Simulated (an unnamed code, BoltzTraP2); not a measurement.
## Strain and the band edges of RbNaF2 (invented, alpha-NaFeO2 type)

Wanted: volume and shear deformation potentials of RbNaF2 (invented, alpha-NaFeO2 type), with elastic constants from the same runs. The cell was relaxed beforehand at this level; its volume lies 11.7 % under that of the starting entry.

Main program and level: unnamed code; DFT LDA, scalar-relativistic, plane waves, PAW.

### 1. The starting structure

The structure is trigonal, space group R-3m (No. 166). The conventional cell has a = 3.485 Å, b = 3.485 Å, c = 17.705 Å, α = 90.00°, β = 90.00°, γ = 120.00°. Nearest to Na lie 6 F at 2.34 Å. Nearest to Rb lie 6 F at 2.66 Å. Nearest to F lie 3 Na at 2.34 Å and 3 Rb at 2.66 Å. Farther neighbours and most contacts between anions are not listed.

### 2. Tighter thresholds

The runs that follow take small differences, which need a base closer to rest than an ordinary relaxation gives.

input.yaml

```yaml
crystal:
  lattice:
    - [1.7425068134, 1.0060369416, 5.9016867696]
    - [-1.7425068134, 1.0060369416, 5.9016867696]
    - [0.0, -2.0120733917, 5.9016868534]
  atoms:
    - { symbol: Na, position: [1.0, 0.0, 0.0] }
    - { symbol: Rb, position: [0.5, 0.5, 0.5] }
    - { symbol: F, position: [0.2653638703, 0.2653638703, 0.2653638703] }
    - { symbol: F, position: [0.7346361297, 0.7346361297, 0.7346361297] }
kpoints:
  mp_grid: { grid: [9, 9, 9] }
hamiltonian:
  xc: lda
scf:
  occupations: { method: fixed }
output:
  forces: true
  stress: true
  eigenvalues: true
relax:
  adjacent_minimum: "off"
  f_tol: 0.001
  max_steps: 60
  cell: { stress_tol: 0.01 }
```

Command:

```console
$ dft run input.yaml --threads 2 --pin off --max-ram 5120MiB --backend cpu --events-out ev --progress --plain --runs-dir out
```

Numbers of over 12 decimals in the logs are rounded to 6 here.

Output:

```text
[...]
cell:  # Å, volume = 62.0975 Å³
    - [1.742566, 1.006071, 5.903440]
    - [-1.742566, 1.006071, 5.903440]
    - [0, -2.012142, 5.903440]
  atoms:
    - { symbol: Na, position: [1.0, 5.551115123125783e-17, 0.0] }
    - { symbol: Rb, position: [0.500000, 0.500000, 0.500000] }
    - { symbol: F, position: [0.265372, 0.265372, 0.265372] }
    - { symbol: F, position: [0.734628, 0.734628, 0.734628] }
[key lines of the parts left out:]
SCF converged after 5 iterations
Free energy (F): -6229.994880 eV
Fermi energy:    2.327281 eV
P = ⅓ Tr σ = 0.0005 GPa (0.005 kbar)
```

The job ended after 5.4 s (2 threads of AMD EPYC 9R45, shared host; peak memory 0.44 GiB; 10 s of CPU time).

Little changed from the start: no atom moved by 0.005 Å and no cell edge by 0.1 %.

Numbers from this step:

```yaml
free_energy: -6229.9949 eV
pressure: 4.76e-4 GPa
energy_per_atom: -1557.4987 eV
volume_per_atom: 15.52 Å³
vbm_k: 0, 0, 0
cbm_k: 0, 0, 0
gap_on_the_ground_state_mesh: 5.893 eV
direct_gap_on_the_ground_state_mesh: 5.893 eV
```

### 3. Effective masses

Central differences along 13 directions give the curvature at each extremum. Two step lengths are used, which the caption names.

input.yaml

```yaml
crystal:
  lattice:
    - [1.7425661813, 1.0060712178, 5.9034401152]
    - [-1.7425661813, 1.0060712178, 5.9034401152]
    - [0.0, -2.0121419438, 5.903440199]
  atoms:
    - { symbol: Na, position: [1.0, 0.0, 0.0] }
    - { symbol: Rb, position: [0.5, 0.5, 0.5] }
    - { symbol: F, position: [0.2653716155, 0.2653716155, 0.2653716155] }
    - { symbol: F, position: [0.7346283845, 0.7346283845, 0.7346283845] }
kpoints:
  mp_grid: { grid: [9, 9, 9] }
hamiltonian:
  xc: lda
scf:
  occupations: { method: gaussian, width: 0.01 }
  n_extra_bands: 10
output:
  eigenvalues: true
  eigenstates:
    kpoints:
      - [0.0, 0.0, 0.0]
      - [0.002218704, -0.002218704, 0.0]
      - [0.00128097, 0.00128097, -0.002561939]
      - [0.007516493, 0.007516493, 0.007516494]
      - [0.002474643, -0.000663078, -0.001811564]
      - [0.000663078, -0.002474643, 0.001811564]
      - [0.006883824, 0.003746103, 0.005314964]
      - [-0.003746103, -0.006883824, -0.005314964]
      [... 151 more points cut here ...]
checkpoint:
  read: start.run
  write: ck
  compress: false
  write_wavefunctions: false
  write_every: 100000
```

Output:

```text
[...]
Crystal: 4 atoms, lattice volume = 62.098 Å³
Basis set: ecut = 420 eV, 1225 PW (Γ), FFT grids on a1−a3, a2−a3, a3
Bands: 26, of which v1, the nominal top of the filled ones, is band 16 counted from 1 (15 counted from 0)
Symmetry: 12 space group operations
[...]
k-points: 85 of 729
[...]
--- Band table (eV; the first three rows and the last of 85) ---
  k-point 0: bands = [... 12 lower, 1.7798, 2.1536, 2.1536, 2.3273, 8.2199, 10.5984, 12.9153, 13.2573, ... 6 higher]
  k-point 1: bands = [... 12 lower, 1.7806, 1.9900, 2.1432, 2.2724, 8.6641, 10.8338, 12.2157, 13.6069, ... 6 higher]
  k-point 2: bands = [... 12 lower, 1.7385, 1.8507, 2.1268, 2.1469, 9.6908, 10.8810, 12.0779, 13.7796, ... 6 higher]
  k-point 84: bands = [... 12 lower, 1.9055, 2.0077, 2.0467, 2.0800, 9.6598, 10.5328, 11.6221, 12.6927, ... 6 higher]
[key lines of the parts left out:]
SCF converged after 3 iterations
Free energy (F): -6229.994880 eV
Fermi energy:    5.273603 eV
```

It took 2.3 s on 2 threads; peak memory 0.43 GiB.

This step gave:

```
gap                             : 5.893 eV
least direct gap at the extrema : 5.893 eV
```

Principal masses from central differences at 0.008 and 0.03 1/Å; none where several bands meet, where no mass tensor could be fitted or where the gap at the point is too small for a parabola. Band extrema:

```
      band  point  k1  k2    k3  valleys in the zone  degeneracy  E - E_VBM (eV)  direct gap there (eV)  m1 (m_e)  m2 (m_e)  m3 (m_e)  DOS mass of one valley (m_e)  conductivity mass (m_e)  non-parabolicity (1/eV)
conduction      Γ   0   0     0                    1           1           5.893                  5.893      0.44      0.44     0.537                          0.47                    0.468                        -
   valence      Γ   0   0     0                    1           1               0                  5.893      1.07      3.57      3.59                          2.39                        2                        -
   valence      L   0   0  -0.5                    3           1         -0.0326                  7.379      1.17      4.65      26.4                          5.24                     2.71                        -
```

The refined gap is 5.893 eV, within a few meV of the value on the ground-state mesh.

### 4. Strained cell: uniform, +0.5 %

Uniform scaling of the cell gives the volume potentials and the stiffness against it.

The cell differs from the one that the last finished run ended in (a 6.237 → 6.268 Å, b 6.237 → 6.268 Å, c 6.237 → 6.268 Å).

input.yaml

```yaml
crystal:
  lattice:
    - [1.7512790122, 1.0111015738, 5.9329573157]
    - [-1.7512790122, 1.0111015738, 5.9329573157]
    - [0.0, -2.0222026535, 5.9329574]
  atoms:
    - { symbol: Na, position: [1.0, 0.0, 0.0] }
    - { symbol: Rb, position: [0.5, 0.5, 0.5] }
    - { symbol: F, position: [0.2653716155, 0.2653716155, 0.2653716155] }
    - { symbol: F, position: [0.7346283845, 0.7346283845, 0.7346283845] }
kpoints:
  mp_grid: { grid: [6, 6, 6] }
hamiltonian:
  xc: lda
scf:
  occupations: { method: gaussian, width: 0.01 }
  n_extra_bands: 7
output:
  forces: true
  stress: true
  eigenvalues: true
  eigenstates: { kpoints: [[0.0, 0.0, 0.0], [0.0, 0.0, 0.0]] }
  write_potential: true
  volumetric_format: npy
relax:
  adjacent_minimum: "off"
  f_tol: 0.002
  max_steps: 30
```

Output:

```text
[...]
--- Relaxed structure (3 steps of the walk, 3 accepted, 0 SCFs on fresh bases) ---
  F+E_penalty+E_count = -6229.99285184 eV   max|allowed force component| = 9.848e-4 eV/Å
  atoms:
    - { symbol: Na, position: [1.0, -5.551115123125783e-17, 0.0] }
    - { symbol: Rb, position: [0.500000, 0.500000, 0.500000] }
    - { symbol: F, position: [0.265090, 0.265090, 0.265090] }
    - { symbol: F, position: [0.734910, 0.734910, 0.734910] }
[key lines of the parts left out:]
SCF converged after 3 iterations
Free energy (F): -6229.992852 eV
Fermi energy:    5.099529 eV
P = ⅓ Tr σ = -0.6454 GPa (-6.454 kbar)
```

The job ended after 1.5 s (2 threads; peak memory 0.4 GiB; 2.8 s of CPU time).

Relaxation path:

```csv
step,energy less that of the first step (eV),largest force component (eV/Å)
1,0.0000,0.0287
2,-0.0001,0.0010
3,-0.0001,0.0010
```

The run keeps the 12 symmetry operations that it works with, so distortions that break them were not tested.

Final coordinates:

```xyz
4
Lattice="1.7513 1.0111 5.9330 -1.7513 1.0111 5.9330 0.0000 -2.0222 5.9330" Properties=species:S:1:pos:R:3 pbc="T T T"
Na    1.7513    1.0111    5.9330
Rb    0.0000    0.0000    8.8994
F     0.0000    0.0000    4.7183
F     0.0000    0.0000   13.0806
```

From the run's Fermi level; bands 1 to 16 are filled. Levels at the listed points:

| k1 | k2 | k3 | band 14 (eV) | band 15 (eV) | band 16 (eV) | band 17 (eV) | band 18 (eV) | band 19 (eV) |
| --- | --- | --- | --- | --- | --- | --- | --- | --- |
| 0 | 0 | 0 | -3.076 | -3.076 | -2.913 | 2.913 | 5.332 | 7.585 |
| 0 | 0 | 0 | -3.076 | -3.076 | -2.913 | 2.913 | 5.332 | 7.585 |

The pressure is -0.65 GPa.

First to last step the energy falls by 0.000 eV; the largest move, 0.005 Å, is that of F3 and 1 other atom alike.

### 5. Strained cell: uniform, -0.5 %

The same strain reversed: the difference of the two runs gives the linear term.

The cell differs from the one that the last finished run ended in (a 6.268 → 6.206 Å, b 6.268 → 6.206 Å, c 6.268 → 6.206 Å).

Edit input.yaml of step 4 so:

```diff
@@ -2,5 +2,5 @@
   lattice:
-    - [1.7512790122, 1.0111015738, 5.9329573157]
-    - [-1.7512790122, 1.0111015738, 5.9329573157]
-    - [0.0, -2.0222026535, 5.9329574]
+    - [1.7338533504, 1.0010408617, 5.8739229146]
+    - [-1.7338533504, 1.0010408617, 5.8739229146]
+    - [0.0, -2.0020812341, 5.873922998]
   atoms:
```

Output:

```text
[...]
Crystal: 4 atoms, lattice volume = 61.171 Å³
Basis set: ecut = 420 eV, 1219 PW (Γ), FFT grids on a1−a2, a2, −a2+a3
Bands: 23, of which v1, the nominal top of the filled ones, is band 16 counted from 1 (15 counted from 0)
Symmetry: 12 space group operations
[...]
k-points: 32 of 216
[...]
--- Relaxed structure (3 steps of the walk, 3 accepted, 0 SCFs on fresh bases) ---
  F+E_penalty+E_count = -6229.99292724 eV   max|allowed force component| = 1.780e-4 eV/Å
  atoms:
    - { symbol: Na, position: [1.0, 0.0, 0.0] }
    - { symbol: Rb, position: [0.500000, 0.500000, 0.500000] }
    - { symbol: F, position: [0.265637, 0.265637, 0.265637] }
    - { symbol: F, position: [0.734363, 0.734363, 0.734363] }
[key lines of the parts left out:]
SCF converged after 2 iterations
Free energy (F): -6229.992927 eV
Fermi energy:    5.451996 eV
P = ⅓ Tr σ = 0.7020 GPa (7.020 kbar)
```

Wall time 1.4 s (2 threads); peak memory 0.4 GiB.

Hardly anything moved in the relaxation; the energy changed by under 0.2 meV an atom.

From the run's Fermi level; bands 1 to 16 are filled. Levels at the listed points:

```
k1  k2  k3  band 14 (eV)  band 15 (eV)  band 16 (eV)  band 17 (eV)  band 18 (eV)  band 19 (eV)
 0   0   0        -3.165        -3.165         -2.98          2.98         5.318         7.699
 0   0   0        -3.165        -3.165         -2.98          2.98         5.318         7.699
```

The pressure is 0.70 GPa.

### 6. Strained cell: along x, +0.5 %

A stretch along x gives the potentials and stresses for that axis.

Edit input.yaml of step 5 so:

```diff
@@ -2,5 +2,5 @@
   lattice:
-    - [1.7338533504, 1.0010408617, 5.8739229146]
-    - [-1.7338533504, 1.0010408617, 5.8739229146]
-    - [0.0, -2.0020812341, 5.873922998]
+    - [1.7512790122, 1.0060712178, 5.9034401152]
+    - [-1.7512790122, 1.0060712178, 5.9034401152]
+    - [0.0, -2.0121419438, 5.903440199]
   atoms:
```

Output:

```text
[...]
Crystal: 4 atoms, lattice volume = 62.408 Å³
Basis set: ecut = 420 eV, 1229 PW (Γ), FFT grids on a1−a2, a2, −a2+a3
Bands: 23, of which v1, the nominal top of the filled ones, is band 16 counted from 1 (15 counted from 0)
Symmetry: 4 space group operations
[...]
k-points: 68 of 216
[...]
--- Relaxed structure (3 steps of the walk, 3 accepted, 0 SCFs on fresh bases) ---
  F+E_penalty+E_count = -6229.99439499 eV   max|allowed force component| = 1.300e-3 eV/Å
  atoms:
    - { symbol: Na, position: [1.0, -5.551115123125783e-17, 0.0] }
    - { symbol: Rb, position: [0.5, 0.5, 0.5] }
    - { symbol: F, position: [0.264892, 0.264892, 0.266103] }
    - { symbol: F, position: [0.735108, 0.735108, 0.733897] }
[key lines of the parts left out:]
SCF converged after 5 iterations
Free energy (F): -6229.994395 eV
Fermi energy:    5.215614 eV
P = ⅓ Tr σ = -0.2097 GPa (-2.097 kbar)
```

The job ended after 2.9 s (2 threads; peak memory 0.43 GiB).

Hardly anything moved in the relaxation; the energy changed by under 0.2 meV an atom.

From the run's Fermi level; bands 1 to 16 are filled. Levels at the listed points:

| k1 | k2 | k3 | band 14 (eV) | band 15 (eV) | band 16 (eV) | band 17 (eV) | band 18 (eV) | band 19 (eV) |
| --- | --- | --- | --- | --- | --- | --- | --- | --- |
| 0 | 0 | 0 | -3.11 | -3.105 | -2.935 | 2.935 | 5.338 | 7.627 |
| 0 | 0 | 0 | -3.11 | -3.105 | -2.935 | 2.935 | 5.338 | 7.627 |

### 7. Strained cell: along x, -0.5 %

The same strain reversed: the difference of the two runs gives the linear term.

Edit input.yaml of step 6 so:

```diff
@@ -2,4 +2,4 @@
   lattice:
-    - [1.7512790122, 1.0060712178, 5.9034401152]
-    - [-1.7512790122, 1.0060712178, 5.9034401152]
+    - [1.7338533504, 1.0060712178, 5.9034401152]
+    - [-1.7338533504, 1.0060712178, 5.9034401152]
     - [0.0, -2.0121419438, 5.903440199]
```

Output:

```text
[...]
Crystal: 4 atoms, lattice volume = 61.787 Å³
Basis set: ecut = 420 eV, 1225 PW (Γ), FFT grids on a1−a2, a2, −a2+a3
Bands: 23, of which v1, the nominal top of the filled ones, is band 16 counted from 1 (15 counted from 0)
Symmetry: 4 space group operations
[...]
k-points: 68 of 216
[...]
--- Relaxed structure (3 steps of the walk, 3 accepted, 0 SCFs on fresh bases) ---
  F+E_penalty+E_count = -6229.99449166 eV   max|allowed force component| = 1.220e-3 eV/Å
  atoms:
    - { symbol: Na, position: [1.0, 0.0, 0.0] }
    - { symbol: Rb, position: [0.5, 0.5, 0.5] }
    - { symbol: F, position: [0.265833, 0.265833, 0.264661] }
    - { symbol: F, position: [0.734167, 0.734167, 0.735339] }
[key lines of the parts left out:]
SCF converged after 5 iterations
Free energy (F): -6229.994492 eV
Fermi energy:    5.332197 eV
P = ⅓ Tr σ = 0.2186 GPa (2.186 kbar)
```

It took 2.8 s on 2 threads; peak memory 0.43 GiB.

Hardly anything moved in the relaxation; the energy changed by under 0.2 meV an atom.

From the run's Fermi level; bands 1 to 16 are filled. Levels at the listed points:

```
k1  k2  k3  band 14 (eV)  band 15 (eV)  band 16 (eV)  band 17 (eV)  band 18 (eV)  band 19 (eV)
 0   0   0        -3.135         -3.13        -2.958         2.958         5.312         7.657
 0   0   0        -3.135         -3.13        -2.958         2.958         5.312         7.657
```

(Part 1 of 2 ends here.)

[Launcher and loader lines and one remark on files are left out of these logs.]

[Logs are printed without paths, hosts, clocks, repeated set-up lines and the standing remarks that a program may print on its own settings, such as how far it seeks lower states.]

[Hosts, paths, dates, database ids (printed as entryN), source tags and the programs' standing remarks are cut or masked in the printed files.]
